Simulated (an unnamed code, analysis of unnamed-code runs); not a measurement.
# Preparing MgF2 (P4_2/mnm) as a host crystal, part 2 of 2

Aim: the runs on the perfect crystal MgF2 (P4_2/mnm) that a defect calculation needs first.

unnamed code; plane-wave PAW DFT, PBEsol; single point of the host's primitive cell on a dense mesh (the session's first sound run).

So far: The structure; Primitive cell on a dense mesh; Self-consistent run; Defect free supercell relaxed from its symmetric sites.

The structure was built from a prototype and need not be the compound's stable phase.

### Step 5. Defect free supercell relaxed from displaced atoms

This step: plane-wave PAW DFT, PBEsol; relaxation of the defect-free supercell from random displacements, a test of the host's stability (unnamed code).

The input, pristine.rattled/input.yaml:

```yaml
crystal:
  lattice:
    - [0.0, 9.277031, 6.1247016]
    - [9.277031, 0.0, 6.1247016]
    - [9.277031, 9.277031, 0.0]
  atoms:
    - { symbol: Mg, position: [0.0, 0.0, 0.0] }
    - { symbol: Mg, position: [0.25, 0.25, 0.25] }
    - { symbol: Mg, position: [0.125, 0.125, 0.125] }
    - { symbol: Mg, position: [0.375, 0.375, 0.375] }
    - { symbol: F, position: [0.0, 0.0, 0.1516902] }
    - { symbol: F, position: [0.25, 0.25, 0.4016902] }
    - { symbol: F, position: [0.0, 0.0, 0.3483098] }
    - { symbol: F, position: [0.25, 0.25, 0.0983098] }
    - { symbol: F, position: [0.0266902, 0.2233098, 0.375] }
    - { symbol: F, position: [0.2766902, 0.4733098, 0.125] }
    - { symbol: F, position: [0.2233098, 0.0266902, 0.375] }
    - { symbol: F, position: [0.4733098, 0.2766902, 0.125] }
    - { symbol: Mg, position: [0.0, 0.0, 0.5] }
    - { symbol: Mg, position: [0.25, 0.25, 0.75] }
    - { symbol: Mg, position: [0.125, 0.125, 0.625] }
    - { symbol: Mg, position: [0.375, 0.375, 0.875] }
    - { symbol: F, position: [0.0, 0.0, 0.6516902] }
    - { symbol: F, position: [0.25, 0.25, 0.9016902] }
    - { symbol: F, position: [0.0, 0.0, 0.8483098] }
    - { symbol: F, position: [0.25, 0.25, 0.5983098] }
    - { symbol: F, position: [0.0266902, 0.2233098, 0.875] }
    - { symbol: F, position: [0.2766902, 0.4733098, 0.625] }
    - { symbol: F, position: [0.2233098, 0.0266902, 0.875] }
    - { symbol: F, position: [0.4733098, 0.2766902, 0.625] }
    - { symbol: Mg, position: [0.0, 0.5, 0.0] }
    - { symbol: Mg, position: [0.25, 0.75, 0.25] }
    - { symbol: Mg, position: [0.125, 0.625, 0.125] }
    - { symbol: Mg, position: [0.375, 0.875, 0.375] }
    - { symbol: F, position: [0.0, 0.5, 0.1516902] }
    - { symbol: F, position: [0.25, 0.75, 0.4016902] }
[... 60 atom lines left out ...]
    - { symbol: F, position: [0.5, 0.5, 0.8483098] }
    - { symbol: F, position: [0.75, 0.75, 0.5983098] }
    - { symbol: F, position: [0.5266902, 0.7233098, 0.875] }
    - { symbol: F, position: [0.7766902, 0.9733098, 0.625] }
    - { symbol: F, position: [0.7233098, 0.5266902, 0.875] }
    - { symbol: F, position: [0.9733098, 0.7766902, 0.625] }
basis:
  ecutwfc: 420
  xc_grid: 2
hamiltonian:
  xc: pbesol
kpoints:
  mp_grid: { grid: [1, 1, 1] }
scf:
  occupations: { method: fermi_dirac, width: 0.01 }
  max_iter: 80
output:
  forces: true
relax:
  f_tol: 0.01
  max_steps: 120
  random_displacement: { amplitude: 0.08, seed: 57 }
checkpoint:
  write: "../pristine.rattled.run"
  compress: false
  write_wavefunctions: false
  write_every: 100000
```

Launch:

```bash
> dft run input.yaml --threads 4 --pin off --max-ram 14131MiB --backend cpu --events-out ev --progress --plain --runs-dir out
```

Numbers of over 12 decimals in the logs are rounded to 6 here.

The log of the run:

```text
[...]
Crystal: 96 atoms, lattice volume = 1054.224 Å³
Basis set: ecut = 420 eV, 20585 PW (Γ), exchange–correlation on 150×150×180 points (8 copies of the dense FFT grid, shifted against one another)
Bands: 480, of which v1, the nominal top of the filled ones, is band 384 counted from 1 (383 counted from 0)
Symmetry: 1 space group operations
k-points: 1
[...]
SCF iter   1: F=—  HF=-112571.912387 eV  |F-HF|=—  |Δ(HF+E_count)|=         —  Δρ=1.44e-2  dr2=1.30e0  ethr=1.77e-3  ⟨swp⟩=6.0  Hψ=2053  notcnv=0  defer=24
[...]
SCF iter   7: F=-112571.502855 eV  HF=-112571.502855 eV  |F-HF|=7.65e-8  |Δ(HF+E_count)|=   1.58e-6  Δρ=3.95e-6  dr2=1.80e-7  ethr=3.26e-10  ⟨swp⟩=3.0  Hψ=1252  notcnv=0
SCF 1 converged in 7 iterations: F = -112571.502855 eV  dr2 = 1.80e-7
[...]
relax step   1: F+E_penalty+E_count = -112571.50285519 eV  Δ(F+E_penalty+E_count) = +0.000e0 eV  max|allowed force component| = 1.277e0 eV/Å  Δτ_max = 0.0000 Å  (7 SCF iters, dr2 threshold 2.50e-6 eV, accepted)
[... the SCF cycles and remarks between the steps are left out from here to the last step ...]
relax step   2: F+E_penalty+E_count = -112572.90272403 eV  Δ(F+E_penalty+E_count) = -1.400e0 eV  max|allowed force component| = 9.093e-1 eV/Å  Δτ_max = 0.0657 Å  (5 SCF iters, dr2 threshold 1.00e-4 eV, accepted)
relax step   3: F+E_penalty+E_count = -112574.19752064 eV  Δ(F+E_penalty+E_count) = -1.295e0 eV  max|allowed force component| = 1.412e-2 eV/Å  Δτ_max = 0.0742 Å  (6 SCF iters, dr2 threshold 5.17e-5 eV, accepted)
relax step   4: F+E_penalty+E_count = -112574.19752473 eV  Δ(F+E_penalty+E_count) = -4.093e-6 eV  max|allowed force component| = 1.407e-2 eV/Å  Δτ_max = 0.0000 Å  (4 SCF iters, accepted)
SCF iter   1: F=—  HF=-112574.197067 eV  |F-HF|=—  |Δ(HF+E_count)|=         —  Δρ=5.31e-4  dr2=1.19e-3  ethr=3.24e-6  ⟨swp⟩=5.0  Hψ=803  notcnv=0  defer=91
[...]
SCF iter   5: F=-112574.198023 eV  HF=-112574.198023 eV  |F-HF|=1.91e-8  |Δ(HF+E_count)|=   1.73e-7  Δρ=3.55e-6  dr2=6.82e-8  ethr=1.30e-11  ⟨swp⟩=3.0  Hψ=1577  notcnv=0
SCF 5 converged in 5 iterations: F = -112574.198023 eV  dr2 = 6.82e-8
relax step   5: F+E_penalty+E_count = -112574.19802301 eV  Δ(F+E_penalty+E_count) = -4.983e-4 eV  max|allowed force component| = 4.721e-4 eV/Å  Δτ_max = 0.0058 Å  (5 SCF iters, accepted)
SCF converged after 5 iterations
Free energy (F): -112574.198023 eV
[...]
Internal energy: -112574.198023 eV  (E = F + TS)
E sigma→0 (E₀):  -112574.198023 eV
Fermi energy:    5.704552 eV
[...]
--- Forces (eV/Å), atoms counted from 1 ---
  atom   1  Mg     0.00000818     0.00011180     0.00004475
  atom   2  Mg    -0.00007353     0.00000458    -0.00008557
  atom   3  Mg     0.00004946     0.00004834    -0.00004995
  atom   4  Mg     0.00005530    -0.00001008    -0.00009198
  atom   5  F     -0.00000201     0.00003446    -0.00000698
  atom   6  F     -0.00014156     0.00018687    -0.00021644
  atom   7  F      0.00010794    -0.00015171    -0.00015400
  atom   8  F      0.00006998     0.00000063     0.00000450
  atom   9  F     -0.00004582     0.00008646    -0.00000949
  atom  10  F      0.00023915     0.00029589    -0.00017292
  atom  11  F     -0.00043354    -0.00026785    -0.00000862
  atom  12  F      0.00006035     0.00004212     0.00009016
  atom  13  Mg    -0.00014656    -0.00012503    -0.00015784
  atom  14  Mg    -0.00010747     0.00026570     0.00013290
  atom  15  Mg     0.00010827     0.00002293     0.00001872
  atom  16  Mg    -0.00000962     0.00003599    -0.00005706
  atom  17  F     -0.00021156     0.00001184    -0.00002279
  atom  18  F     -0.00019677     0.00017963    -0.00007638
  atom  19  F      0.00017889    -0.00044680    -0.00013338
  atom  20  F     -0.00005065     0.00001866    -0.00006769
  atom  21  F      0.00001687     0.00003127     0.00001579
  atom  22  F      0.00002341     0.00021329    -0.00018716
  atom  23  F     -0.00024595    -0.00008650    -0.00018375
  atom  24  F     -0.00023743     0.00000531     0.00015715
  atom  25  Mg     0.00009824     0.00012606     0.00013775
  atom  26  Mg    -0.00000278     0.00010549    -0.00007057
  atom  27  Mg    -0.00000047     0.00011798     0.00012082
  atom  28  Mg     0.00000689     0.00003392     0.00021290
  atom  29  F     -0.00001639     0.00008481     0.00007547
  atom  30  F     -0.00026914     0.00015150     0.00012623
  atom  31  F      0.00034420    -0.00022970     0.00009682
  atom  32  F      0.00015673    -0.00012726     0.00006886
  atom  33  F      0.00016199    -0.00001465     0.00012945
  atom  34  F      0.00011270     0.00013693     0.00011053
  atom  35  F      0.00010349    -0.00012711    -0.00012781
  atom  36  F      0.00003735    -0.00006641    -0.00000125
  atom  37  Mg     0.00032271    -0.00026785    -0.00005613
  atom  38  Mg    -0.00025544    -0.00000029     0.00002866
  atom  39  Mg    -0.00018902    -0.00011037     0.00004534
  atom  40  Mg    -0.00009871     0.00000673    -0.00000083
[...]
atom  85  Mg    -0.00006766     0.00007408     0.00014574
  atom  86  Mg    -0.00015596     0.00019719    -0.00014228
  atom  87  Mg     0.00009309    -0.00002279    -0.00004663
  atom  88  Mg    -0.00019417    -0.00012235     0.00013918
  atom  89  F     -0.00003204     0.00003386     0.00004838
  atom  90  F     -0.00032792     0.00009634    -0.00003676
  atom  91  F      0.00039171    -0.00024926    -0.00006992
  atom  92  F      0.00003205    -0.00013406    -0.00017370
  atom  93  F      0.00022548     0.00030343    -0.00001520
  atom  94  F     -0.00010426     0.00000738    -0.00010375
  atom  95  F     -0.00015115    -0.00008212    -0.00017232
  atom  96  F     -0.00030082    -0.00015999     0.00001626
  max |Σ_I F_I| component: 1.24e-4 eV/Å
--- Relaxed structure (5 steps of the walk, 5 accepted, 0 SCFs on fresh bases) ---
  F+E_penalty+E_count = -112574.19802301 eV   max|allowed force component| = 4.721e-4 eV/Å
  atoms:
    - { symbol: Mg, position: [0.000559, 0.000330, -0.000630] }
    - { symbol: Mg, position: [0.250554, 0.250352, 0.249358] }
    - { symbol: Mg, position: [0.125561, 0.125341, 0.124359] }
    - { symbol: Mg, position: [0.375571, 0.375336, 0.374356] }
    - { symbol: F, position: [0.000541, 0.000355, 0.151086] }
    - { symbol: F, position: [0.250535, 0.250380, 0.401072] }
    - { symbol: F, position: [0.000598, 0.000314, 0.347642] }
    - { symbol: F, position: [0.250578, 0.250317, 0.097643] }
    - { symbol: F, position: [0.027274, 0.223623, 0.374343] }
    - { symbol: F, position: [0.277289, 0.473633, 0.124308] }
    - { symbol: F, position: [0.223838, 0.027069, 0.374402] }
    - { symbol: F, position: [0.473833, 0.277054, 0.124382] }
    - { symbol: Mg, position: [0.000560, 0.000345, 0.499369] }
    - { symbol: Mg, position: [0.250539, 0.250354, 0.749363] }
    - { symbol: Mg, position: [0.125567, 0.125338, 0.624358] }
    - { symbol: Mg, position: [0.375559, 0.375343, 0.874361] }
    - { symbol: F, position: [0.000531, 0.000362, 0.651094] }
    - { symbol: F, position: [0.250523, 0.250382, 0.901078] }
    - { symbol: F, position: [0.000608, 0.000299, 0.847644] }
    - { symbol: F, position: [0.250575, 0.250329, 0.597638] }
    - { symbol: F, position: [0.027263, 0.223613, 0.874350] }
    - { symbol: F, position: [0.277276, 0.473634, 0.624332] }
    - { symbol: F, position: [0.223841, 0.027075, 0.874386] }
    - { symbol: F, position: [0.473821, 0.277059, 0.624393] }
    - { symbol: Mg, position: [0.000560, 0.500333, -0.000638] }
    - { symbol: Mg, position: [0.250557, 0.750340, 0.249362] }
    - { symbol: Mg, position: [0.125553, 0.625339, 0.124363] }
    - { symbol: Mg, position: [0.375545, 0.875337, 0.374375] }
    - { symbol: F, position: [0.000528, 0.500360, 0.151084] }
    - { symbol: F, position: [0.250516, 0.750373, 0.401090] }
    - { symbol: F, position: [0.000600, 0.500295, 0.347641] }
    - { symbol: F, position: [0.250579, 0.750315, 0.097643] }
    - { symbol: F, position: [0.027279, 0.723605, 0.374345] }
    - { symbol: F, position: [0.277277, 0.973618, 0.124333] }
    - { symbol: F, position: [0.223858, 0.527062, 0.374372] }
    - { symbol: F, position: [0.473836, 0.777053, 0.124386] }
    - { symbol: Mg, position: [0.000580, 0.500322, 0.499357] }
    - { symbol: Mg, position: [0.250549, 0.750350, 0.749369] }
    - { symbol: Mg, position: [0.125548, 0.625344, 0.624371] }
    - { symbol: Mg, position: [0.375553, 0.875347, 0.874362] }
    - { symbol: F, position: [0.000547, 0.500352, 0.651081] }
    - { symbol: F, position: [0.250503, 0.750397, 0.901084] }
    - { symbol: F, position: [0.000585, 0.500303, 0.847647] }
    - { symbol: F, position: [0.250576, 0.750315, 0.597654] }
    - { symbol: F, position: [0.027267, 0.723614, 0.874345] }
    - { symbol: F, position: [0.277295, 0.973630, 0.624319] }
    - { symbol: F, position: [0.223842, 0.527069, 0.874393] }
    - { symbol: F, position: [0.473833, 0.777048, 0.624407] }
    - { symbol: Mg, position: [0.500557, 0.000334, -0.000638] }
    - { symbol: Mg, position: [0.750559, 0.250336, 0.249355] }
    - { symbol: Mg, position: [0.625550, 0.125331, 0.124359] }
    - { symbol: Mg, position: [0.875553, 0.375340, 0.374363] }
    - { symbol: F, position: [0.500520, 0.000345, 0.151095] }
    - { symbol: F, position: [0.750527, 0.250371, 0.401077] }
    - { symbol: F, position: [0.500592, 0.000306, 0.347640] }
    - { symbol: F, position: [0.750574, 0.250308, 0.097640] }
    - { symbol: F, position: [0.527281, 0.223608, 0.374337] }
    - { symbol: F, position: [0.777281, 0.473616, 0.124326] }
    - { symbol: F, position: [0.723854, 0.027059, 0.374380] }
    - { symbol: F, position: [0.973836, 0.277053, 0.124387] }
    - { symbol: Mg, position: [0.500574, 0.000326, 0.499358] }
    - { symbol: Mg, position: [0.750553, 0.250344, 0.749357] }
    - { symbol: Mg, position: [0.625550, 0.125349, 0.624356] }
    - { symbol: Mg, position: [0.875550, 0.375339, 0.874361] }
[...]
- { symbol: Mg, position: [0.500570, 0.500337, -0.000648] }
    - { symbol: Mg, position: [0.750542, 0.750339, 0.249378] }
    - { symbol: Mg, position: [0.625561, 0.625336, 0.124360] }
    - { symbol: Mg, position: [0.875572, 0.875336, 0.374364] }
[...]
- { symbol: F, position: [0.527264, 0.723614, 0.374356] }
    - { symbol: F, position: [0.777278, 0.973618, 0.124325] }
    - { symbol: F, position: [0.723833, 0.527058, 0.374399] }
    - { symbol: F, position: [0.973822, 0.777047, 0.124416] }
    - { symbol: Mg, position: [0.500552, 0.500336, 0.499368] }
    - { symbol: Mg, position: [0.750549, 0.750359, 0.749362] }
    - { symbol: Mg, position: [0.625568, 0.625339, 0.624358] }
    - { symbol: Mg, position: [0.875554, 0.875339, 0.874378] }
    - { symbol: F, position: [0.500539, 0.500359, 0.651083] }
    - { symbol: F, position: [0.750522, 0.750382, 0.901085] }
    - { symbol: F, position: [0.500610, 0.500299, 0.847633] }
    - { symbol: F, position: [0.750588, 0.750323, 0.597640] }
    - { symbol: F, position: [0.527270, 0.723621, 0.874331] }
    - { symbol: F, position: [0.777280, 0.973636, 0.624336] }
    - { symbol: F, position: [0.723848, 0.527076, 0.874376] }
    - { symbol: F, position: [0.973830, 0.777064, 0.624400] }
```

The job ended after 53 s (4 threads of Arm Neoverse V1, shared host; peak memory 1.6 GiB; 3.2 min of CPU time).

Step by step:

| step | energy less that of the first step (eV) | largest force component (eV/Å) |
| --- | --- | --- |
| 1 | 0.0000 | 1.2772 |
| 2 | -1.3999 | 0.9093 |
| 3 | -2.6947 | 0.0141 |
| 4 | -2.6947 | 0.0141 |
| 5 | -2.6952 | 0.0005 |

The relaxation ends 28 meV an atom lower than the displaced start, with a largest force component of 4.7e-4 eV/Å.

### Step 6. Summary of results

| Quantity | Value |
| --- | --- |
| supercell relaxed in its symmetry less the displaced and relaxed one | 0.000 eV |
| energy an atom at the zone centre alone less that on the dense mesh | 0.001 eV |

What this shows: Step 5: The energy fell by 2.695 eV from the randomly displaced start; the atoms end within 0.005 Å of the sites as typed, once the mean shift is taken out. The displaced cell ends within 0.01 eV of the symmetric one relaxed in its symmetry, so no lower structure shows in this supercell. All at zero temperature.

[Logs are printed without paths, hosts, clocks, repeated set-up lines and the standing remarks that a program may print on its own settings, such as how far it seeks lower states.]

[Hosts, paths, dates, database ids (printed as entryN), source tags and the programs' standing remarks are cut or masked in the printed files.]

[Runs of the host that timed out are not shown.]

[For some hosts the program warned that the k-mesh of the response run may be too coarse for force constants and the static dielectric constant; such warnings are not always shown.]
